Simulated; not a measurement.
# InP/GaAs: short-period superlattices, part 3 of 5

Wanted: band edges and complex bands along the stacking of InP/GaAs. The crystals are InP zinc blende(111) and GaAs zinc blende(111), on a common net of side 4.14 Å (-1.8 % and +1.8 % against typed lattice constants near PBE's). Layer spacings come from each crystal relaxed along the normal on that net, and the joins take the mean spacing. The stacks are then relaxed. The first steps treat the bulk crystals alone. r2SCAN has lattice constants of its own, so the true strain differs.

r2SCAN DFT, plane waves, PAW files (the session's first sound run).

So far, gap on path (eV): step 3 (band edges, strain -0.0176, crystal InP zinc blende(111)) 1.07; step 5 (the bulk crystal and its band edges, strain 0.0182, crystal GaAs zinc …) 0.389.

## Step 7: Band edges of the superlattice, atomic layers of each crystal 6×6, k-mesh 8×8×2

The band edges of this cell are searched, off the mesh as well. The next step's energy window follows from its gap.

Input file input.yaml:

```yaml
crystal:
  lattice:
    - [4.14, 0.0, 0.0]
    - [-2.07, 3.5853451717, 0.0]
    - [0.0, 0.0, 19.9581503944]
  atoms:
    - { symbol: P, position: [0.0, 0.0, -0.0035169144] }
    - { symbol: In, position: [0.3333333333, 0.6666666667, 0.0401405318] }
    - { symbol: P, position: [0.3333333333, 0.6666666667, 0.1680012541] }
    - { symbol: In, position: [0.6666666667, 0.3333333333, 0.2118603199] }
    - { symbol: P, position: [0.6666666667, 0.3333333333, 0.3397365032] }
    - { symbol: In, position: [0.0, 0.0, 0.3836527241] }
    - { symbol: As, position: [0.0, 0.0, 0.5161601892] }
    - { symbol: Ga, position: [0.3333333333, 0.6666666667, 0.5547578933] }
    - { symbol: As, position: [0.3333333333, 0.6666666667, 0.6778901018] }
    - { symbol: Ga, position: [0.6666666667, 0.3333333333, 0.7164475811] }
    - { symbol: As, position: [0.6666666667, 0.3333333333, 0.8396122747] }
    - { symbol: Ga, position: [0.0, 0.0, 0.8782657228] }
kpoints:
  mp_grid: { grid: [8, 8, 2] }
  band_path: { path: [VBM, CBM], npoints: 24 }
scf:
  occupations: { method: fixed }
  max_iter: 120
hamiltonian:
  xc: r2scan
output:
  eigenvalues: true
  write_potential: true
  write_density: true
  volumetric_format: npy
  elf: true
```

The run is started by

```console
$ dft run input.yaml --threads 4 --pin off --max-ram 8192MiB --backend cpu --events-out ev --progress --plain --runs-dir out
```

Numbers of over 12 decimals in the logs are rounded to 6 here.

The program printed:

```text
[...]
Crystal: 12 atoms, lattice volume = 296.245 Å³
Basis set: ecut = 500 eV, 7531 PW (Γ), exchange–correlation on 128×128×600 points (64 copies of the dense FFT grid, shifted against one another)
Bands: 83, of which v1, the nominal top of the filled ones, is band 69 counted from 1 (68 counted from 0)
Symmetry: 6 space group operations
[...]
k-points: 20 of 128 (time reversal used)
[...]
SCF iter   1: F=—  HF=-45082.319915 eV  |F-HF|=—  |Δ(HF+E_count)|=         —  Δρ=7.31e-3  dr2=9.46e-2  dr2_τ=4.32e-2  ethr=1.77e-3  ⟨swp⟩=5.1  Hψ=5722  notcnv=0  defer=200
[...]
SCF iter   9: F=-45082.357958 eV  HF=-45082.357958 eV  |F-HF|=8.98e-9  |Δ(HF+E_count)|=   6.43e-8  Δρ=1.33e-6  dr2=1.35e-8  dr2_τ=1.68e-10  ethr=7.25e-11  ⟨swp⟩=12.1  Hψ=7746  notcnv=0
SCF 1 converged in 9 iterations: F = -45082.357958 eV  dr2 = 1.35e-8
[...]
SCF converged after 9 iterations
Free energy (F): -45082.357958 eV
[...]
Internal energy: -45082.357958 eV  (E = F + TS)
E sigma→0 (E₀):  -45082.357958 eV
Fermi energy:    6.960130 eV
[...]
--- Band table (eV; the first three rows and the last of 20) ---
  k-point 0: bands = [... 65 lower, 6.5552, 6.9005, 6.9005, 6.9601, 7.6501, 7.9360, 8.2184, 8.7967, ... 10 higher]
  k-point 1: bands = [... 65 lower, 6.7529, 6.7529, 6.8332, 6.8332, 7.8929, 8.1453, 8.2269, 8.7315, ... 10 higher]
  k-point 2: bands = [... 65 lower, 6.0938, 6.5790, 6.6756, 6.7892, 8.8002, 8.9356, 9.1292, 9.4771, ... 10 higher]
  k-point 19: bands = [... 65 lower, 4.8434, 4.9271, 5.2884, 5.4373, 9.8448, 9.9075, 9.9611, 10.0301, ... 10 higher]
```

Run time: 2.8 min. Hardware: 4 threads of Arm Neoverse V1, shared host; peak memory 1.9 GiB.

This step gave:

```
gap on the k-mesh   : 0.6900 eV
gap on path         : 0.6879 eV, by band count; negative where bands overlap
edge places on path : 0, 0.03162 1/A along the path
```

The electronic bands at the labelled points (eV, zero at the Fermi level (highest filled level under fixed occupations); v1 is the highest filled band, c1 the lowest empty one):

| point | v4 | v3 | v2 | v1 | c1 | c2 | c3 | c4 |
| --- | --- | --- | --- | --- | --- | --- | --- | --- |
| VBM | -0.38 | -0.14 | -0.07 | 0.00 | 0.76 | 1.01 | 1.29 | 1.86 |
| halfway | -0.39 | -0.08 | -0.06 | 0.00 | 0.71 | 0.99 | 1.27 | 1.84 |
| CBM | -0.40 | -0.06 | -0.06 | 0.00 | 0.69 | 0.98 | 1.26 | 1.84 |

Electrostatic potential energy in the ca plane at fractional y = 0.000, with atoms of P and In and As and Ga within 0.2 Å of it. With pseudopotentials it is smooth inside the atoms' cores, unlike the true potential.

Values in eV, 6 rows by 16 columns, each cell a mean:
```
 10  10   7 -22 -18   1   1   1  11  11  11  11   5 -14  -4 -15
  8  10   9   2   3   9   3   8  11  10   9  10   9   3   7   6
  4   9   9   8  10  11   9   7  10   7   6   9   8   8  11  10
  5   9   9   8   9  11   9   7  10   7   7  10   8   8  10  10
  9  10   9  -5  -2   7  -2   6  11  10  10  11   8  -2   5   1
 11  11   6 -25 -21  -1   6   0  11  11  11  11   4 -15  -6 -19
```
Columns run along c (16.0 Å, from fractional 0.20 to 1.00 of the cell; values clipped at the 3rd and 97th percentile), rows up along a (4.1 Å). Atoms in or near the plane, at fractional coordinates: P at (0.00, 0.00), In at (0.38, 0.00), As at (0.52, 0.00), Ga at (0.88, 0.00).

ELF in the ca plane at fractional y = 0.000, with atoms of P and In and As and Ga within 0.2 Å of it. It is the smooth field of the valence electrons, not physical close to the nuclei.

Values, 6 rows by 16 columns, each cell a mean:
```
0.59 0.37 0.03 0.07 0.05 0.03 0.19 0.13 0.21 0.65 0.41 0.56 0.06 0.06 0.05 0.03
0.69 0.24 0.18 0.42 0.24 0.12 0.38 0.31 0.21 0.47 0.66 0.46 0.12 0.40 0.33 0.11
0.24 0.19 0.43 0.69 0.29 0.23 0.58 0.59 0.13 0.10 0.32 0.25 0.32 0.70 0.55 0.24
0.32 0.19 0.38 0.65 0.30 0.21 0.56 0.55 0.15 0.17 0.43 0.29 0.27 0.66 0.52 0.21
0.78 0.29 0.11 0.29 0.18 0.08 0.29 0.24 0.23 0.56 0.66 0.51 0.08 0.27 0.23 0.07
0.44 0.38 0.02 0.03 0.03 0.03 0.19 0.08 0.18 0.65 0.30 0.56 0.06 0.03 0.03 0.03
```
Columns run along c (16.0 Å, from fractional 0.00 to 0.80 of the cell), rows up along a (4.1 Å). Atoms in or near the plane, at fractional coordinates: In at (0.38, 0.00), As at (0.52, 0.00).

Valence density in the ca plane at fractional y = 0.000, with atoms of P and In and As and Ga within 0.2 Å of it. It is the smooth field of the valence electrons, not physical close to the nuclei.

Ten steps, logarithmic in the rise over the least value, from '0' (0 e/Å³) to '9' (38 e/Å³), each cell a mean:
```
00000000256641125774100000000000000258631221
00000000134421112442100000000000000123211112
00000000011100001111000000000000000011100011
10000000010000000000000000010000000000000000
11000000000000000000000000111100000000000000
11000000000000000000000001111100000000000000
11000000000000000000000000111000000000000000
00000000011000000111000000000000000011000001
00000000122210011221100000000000000112110111
00000000245531113663100000000000000146521121
00000000357642125885200000000000000269831220
```
Columns run along c (16.0 Å, from fractional 0.20 to 1.00 of the cell), rows up along a (4.1 Å). Atoms in or near the plane, at fractional coordinates: P at (0.00, 0.00), In at (0.38, 0.00), As at (0.52, 0.00), Ga at (0.88, 0.00).

The searched edges give 0.688 eV, against 0.690 eV on the mesh.

## Step 8: Minibands and complex bands along the stacking, atomic layers of each crystal 6×6, k-mesh 8×8×2

This step: r2SCAN DFT, plane waves, PAW files; complex bands by layer matching along the plane's normal.

The whole cell is now the period, so open channels are minibands and Im kz is the decay through the stack.

Edit input.yaml of step 7 so:

```diff
@@ -20,3 +20,2 @@
   mp_grid: { grid: [8, 8, 2] }
-  band_path: { path: [VBM, CBM], npoints: 24 }
 scf:
@@ -28,5 +27,6 @@
   eigenvalues: true
-  write_potential: true
-  write_density: true
-  volumetric_format: npy
-  elf: true
+  transmission:
+    leads: [[0, 0]]
+    kpoints: [[0.0, 0.0], [-0.0208, 0.0104]]
+    e_range: [-1.5, 2.19]
+    de: 0.05
```

The program printed:

```text
[...]
Crystal: 12 atoms, lattice volume = 296.245 Å³
Basis set: ecut = 500 eV, 7531 PW (Γ), exchange–correlation on 128×128×600 points (64 copies of the dense FFT grid, shifted against one another)
Bands: 83, of which v1, the nominal top of the filled ones, is band 69 counted from 1 (68 counted from 0)
Symmetry: 6 space group operations
[...]
k-points: 20 of 128 (time reversal used)
[...]
SCF iter   1: F=—  HF=-45082.319915 eV  |F-HF|=—  |Δ(HF+E_count)|=         —  Δρ=7.31e-3  dr2=9.46e-2  dr2_τ=4.32e-2  ethr=1.77e-3  ⟨swp⟩=5.1  Hψ=5722  notcnv=0  defer=200
[...]
SCF iter   9: F=-45082.357958 eV  HF=-45082.357958 eV  |F-HF|=8.98e-9  |Δ(HF+E_count)|=   6.43e-8  Δρ=1.33e-6  dr2=1.35e-8  dr2_τ=1.68e-10  ethr=7.25e-11  ⟨swp⟩=12.1  Hψ=7746  notcnv=0
SCF 1 converged in 9 iterations: F = -45082.357958 eV  dr2 = 1.35e-8
[...]
transmission: 27 of 54 steps passed
transmission: 54 of 54 steps passed
SCF converged after 9 iterations
Free energy (F): -45082.357958 eV
[...]
Internal energy: -45082.357958 eV  (E = F + TS)
E sigma→0 (E₀):  -45082.357958 eV
Fermi energy:    6.960130 eV
[...]
--- Band table (eV; the first three rows and the last of 20) ---
  k-point 0: bands = [... 65 lower, 6.5552, 6.9005, 6.9005, 6.9601, 7.6501, 7.9360, 8.2184, 8.7967, ... 10 higher]
  k-point 1: bands = [... 65 lower, 6.7529, 6.7529, 6.8332, 6.8332, 7.8929, 8.1453, 8.2269, 8.7315, ... 10 higher]
  k-point 2: bands = [... 65 lower, 6.0938, 6.5790, 6.6756, 6.7892, 8.8002, 8.9356, 9.1292, 9.4771, ... 10 higher]
  k-point 19: bands = [... 65 lower, 4.8434, 4.9271, 5.2884, 5.4373, 9.8448, 9.9075, 9.9611, 10.0301, ... 10 higher]
--- Transmission ---
  basis      : 151 plane waves across, 27 finite elements along
  points     : 2, as listed
  energies   : 74 from -1.500000 to 2.150000 eV about the Fermi level, 0.050000 eV apart; the leads are filled to 0.344981 eV, and channels, transmission and decay are at 0.350000 eV
  crystal 0  : P3In3As3Ga3, at the sites [0, 0], period 19.9582 Å: whole cells are its period
    offset         : up to 0.0000 Å between an atom of the period and one for which it stands
    channels       : 0.000000e0 a spin
    conductance    : none, the energies end too early or step too widely for 300 K: set another output.transmission.e_range or a lower de, or, where they end at an eighth of basis.ecutwfc, a higher one
    slowest decay  : 0.0480 /Å at (0.0000, 0.0000)
```

Run time: 61 s. Hardware: 4 threads; peak memory 1.6 GiB.

Numbers from this step:

```yaml
decay_constant_at_the_filling_level_zone_centre: 0.04798 Å⁻¹
decay_constant_at_the_filling_level_slowest_listed_point: 0.048 Å⁻¹
```

Lower lead, k parallel (0, 0); values up to 0.903 1/Å, a degenerate pair printed once or twice; energies at which all values exceed this have no row. Im kz of the slowest decaying states against energy, zero at the highest filled level on the SCF mesh:

| energy (eV) | decay 1 (Å⁻¹) | decay 2 (Å⁻¹) | decay 3 (Å⁻¹) | decay 4 (Å⁻¹) |
| --- | --- | --- | --- | --- |
| -1.5000 | 0.378 | - | - | - |
| -1.2500 | 0.166 | - | - | - |
| -1.0000 | 0.0221 | - | - | - |
| -0.7500 | - | - | - | - |
| -0.5000 | - | - | - | - |
| -0.2500 | 0.844 | - | - | - |
| 0.0000 | 0.00115 | 0.118 | 0.771 | - |
| 0.2500 | 0.0454 | 0.246 | 0.689 | - |
| 0.5000 | 0.0442 | 0.309 | 0.596 | - |
| 0.7500 | 0.348 | 0.475 | - | - |
| 1.0000 | 0.302 | 0.373 | - | - |
| 1.2500 | 0.0802 | 0.116 | 0.389 | - |
| 1.5000 | 0.0689 | 0.260 | 0.398 | - |
| 1.7500 | 0.0360 | 0.182 | 0.401 | - |
| 2.0000 | 0.0535 | 0.105 | 0.399 | 0.880 |

Lower lead, k parallel (0, 0). The Re kz of states that move upwards by energy, zero at the highest filled level on the SCF mesh:

| energy (eV) | channel 1 (Å⁻¹) | channel 2 (Å⁻¹) | channel 3 (Å⁻¹) |
| --- | --- | --- | --- |
| -1.400 | 0.117 | - | - |
| -1.200 | 0.118 | 0.118 | 0.152 |
| -1.000 | -0.0530 | -0.0530 | - |
| -0.800 | -0.147 | 0.0984 | 0.0984 |
| -0.600 | -0.113 | -0.107 | -0.107 |
| -0.400 | -0.0852 | 0.00666 | 0.00666 |
| -0.200 | -0.0551 | - | - |
| 0.000 | - | - | - |
| 0.200 | - | - | - |
| 0.400 | - | - | - |
| 0.600 | - | - | - |
| 0.800 | 0.0481 | - | - |
| 1.000 | 0.0603 | - | - |
| 1.200 | - | - | - |
| 1.400 | - | - | - |
| 1.600 | - | - | - |
| 1.800 | -0.105 | - | - |
| 2.000 | - | - | - |

Lower lead, k parallel (-0.0208, 0.0104); values up to 0.903 1/Å, a degenerate pair printed once or twice; energies at which all values exceed this have no row. The Im kz of the slowest decaying states by energy, zero at the highest filled level on the SCF mesh:

| energy (eV) | decay 1 (Å⁻¹) | decay 2 (Å⁻¹) | decay 3 (Å⁻¹) | decay 4 (Å⁻¹) |
| --- | --- | --- | --- | --- |
| -1.400 | 0.300 | - | - | - |
| -1.200 | 0.0068 | 0.0803 | - | - |
| -1.000 | 0.00992 | 0.0222 | - | - |
| -0.800 | 0.00394 | - | - | - |
| -0.600 | - | - | - | - |
| -0.400 | 0.894 | - | - | - |
| -0.200 | 0.0223 | 0.839 | - | - |
| 0.000 | 0.128 | 0.780 | - | - |
| 0.200 | 0.0498 | 0.232 | 0.717 | - |
| 0.400 | 0.0564 | 0.289 | 0.647 | - |
| 0.600 | 0.0476 | 0.327 | 0.567 | - |
| 0.800 | 0.353 | 0.465 | - | - |
| 1.000 | 0.0671 | 0.248 | 0.373 | - |
| 1.200 | 0.275 | 0.386 | - | - |
| 1.400 | 0.0573 | 0.256 | 0.394 | - |
| 1.600 | 0.0685 | 0.248 | 0.399 | - |
| 1.800 | 0.166 | 0.4 | 0.903 | - |
| 2.000 | 0.0538 | 0.0829 | 0.398 | 0.880 |

Lower lead, k parallel (-0.0208, 0.0104). Table of Re kz of states that move upwards by energy, zero at the highest filled level on the SCF mesh:

| energy (eV) | channel 1 (Å⁻¹) | channel 2 (Å⁻¹) | channel 3 (Å⁻¹) |
| --- | --- | --- | --- |
| -1.50 | 0.106 | - | - |
| -1.40 | 0.119 | - | - |
| -1.30 | 0.134 | - | - |
| -1.20 | - | - | - |
| -1.10 | - | - | - |
| -1.00 | -0.0642 | - | - |
| -0.90 | 0.0646 | - | - |
| -0.80 | 0.0786 | - | - |
| -0.70 | -0.122 | - | - |
| -0.60 | -0.130 | -0.109 | -0.0667 |
| -0.50 | -0.0952 | -0.0689 | -0.00952 |
| -0.40 | -0.0785 | -0.0136 | 0.0452 |
| -0.30 | -0.0594 | 0.0515 | 0.105 |
| -0.20 | -0.0404 | - | - |
| -0.10 | -0.119 | -0.0733 | - |
| 0.00 | -0.00661 | - | - |
| 0.10 | - | - | - |
| 0.20 | - | - | - |
| 0.30 | - | - | - |
| 0.35 | - | - | - |
| 0.45 | - | - | - |
| 0.55 | - | - | - |
| 0.65 | - | - | - |
| 0.75 | - | - | - |
| 0.85 | 0.0463 | - | - |
| 0.95 | 0.0936 | - | - |
| 1.05 | 0.0679 | - | - |
| 1.15 | 0.108 | - | - |
| 1.25 | - | - | - |
| 1.35 | - | - | - |
| 1.45 | - | - | - |
| 1.55 | - | - | - |
| 1.65 | - | - | - |
| 1.75 | - | - | - |
| 1.85 | -0.0622 | - | - |
| 1.95 | - | - | - |
| 2.05 | - | - | - |
| 2.15 | - | - | - |

At the listed wavevectors the last open channel is at +0.00 eV and the next at +0.70 eV on the grid. At +0.35 eV, the grid energy nearest the filling level (the middle of the gap on the SCF mesh), the slowest state at the listed wavevectors decays with κ = 0.048 Å⁻¹, its amplitude falling by e over 21 Å.

(Part 3 of 5 ends here.)

[Logs are printed without paths, hosts, clocks, repeated set-up lines and the standing remarks that a program may print on its own settings, such as how far it seeks lower states.]

[Hosts, paths, dates, database ids (printed as entryN), source tags and the programs' standing remarks are cut or masked in the printed files.]
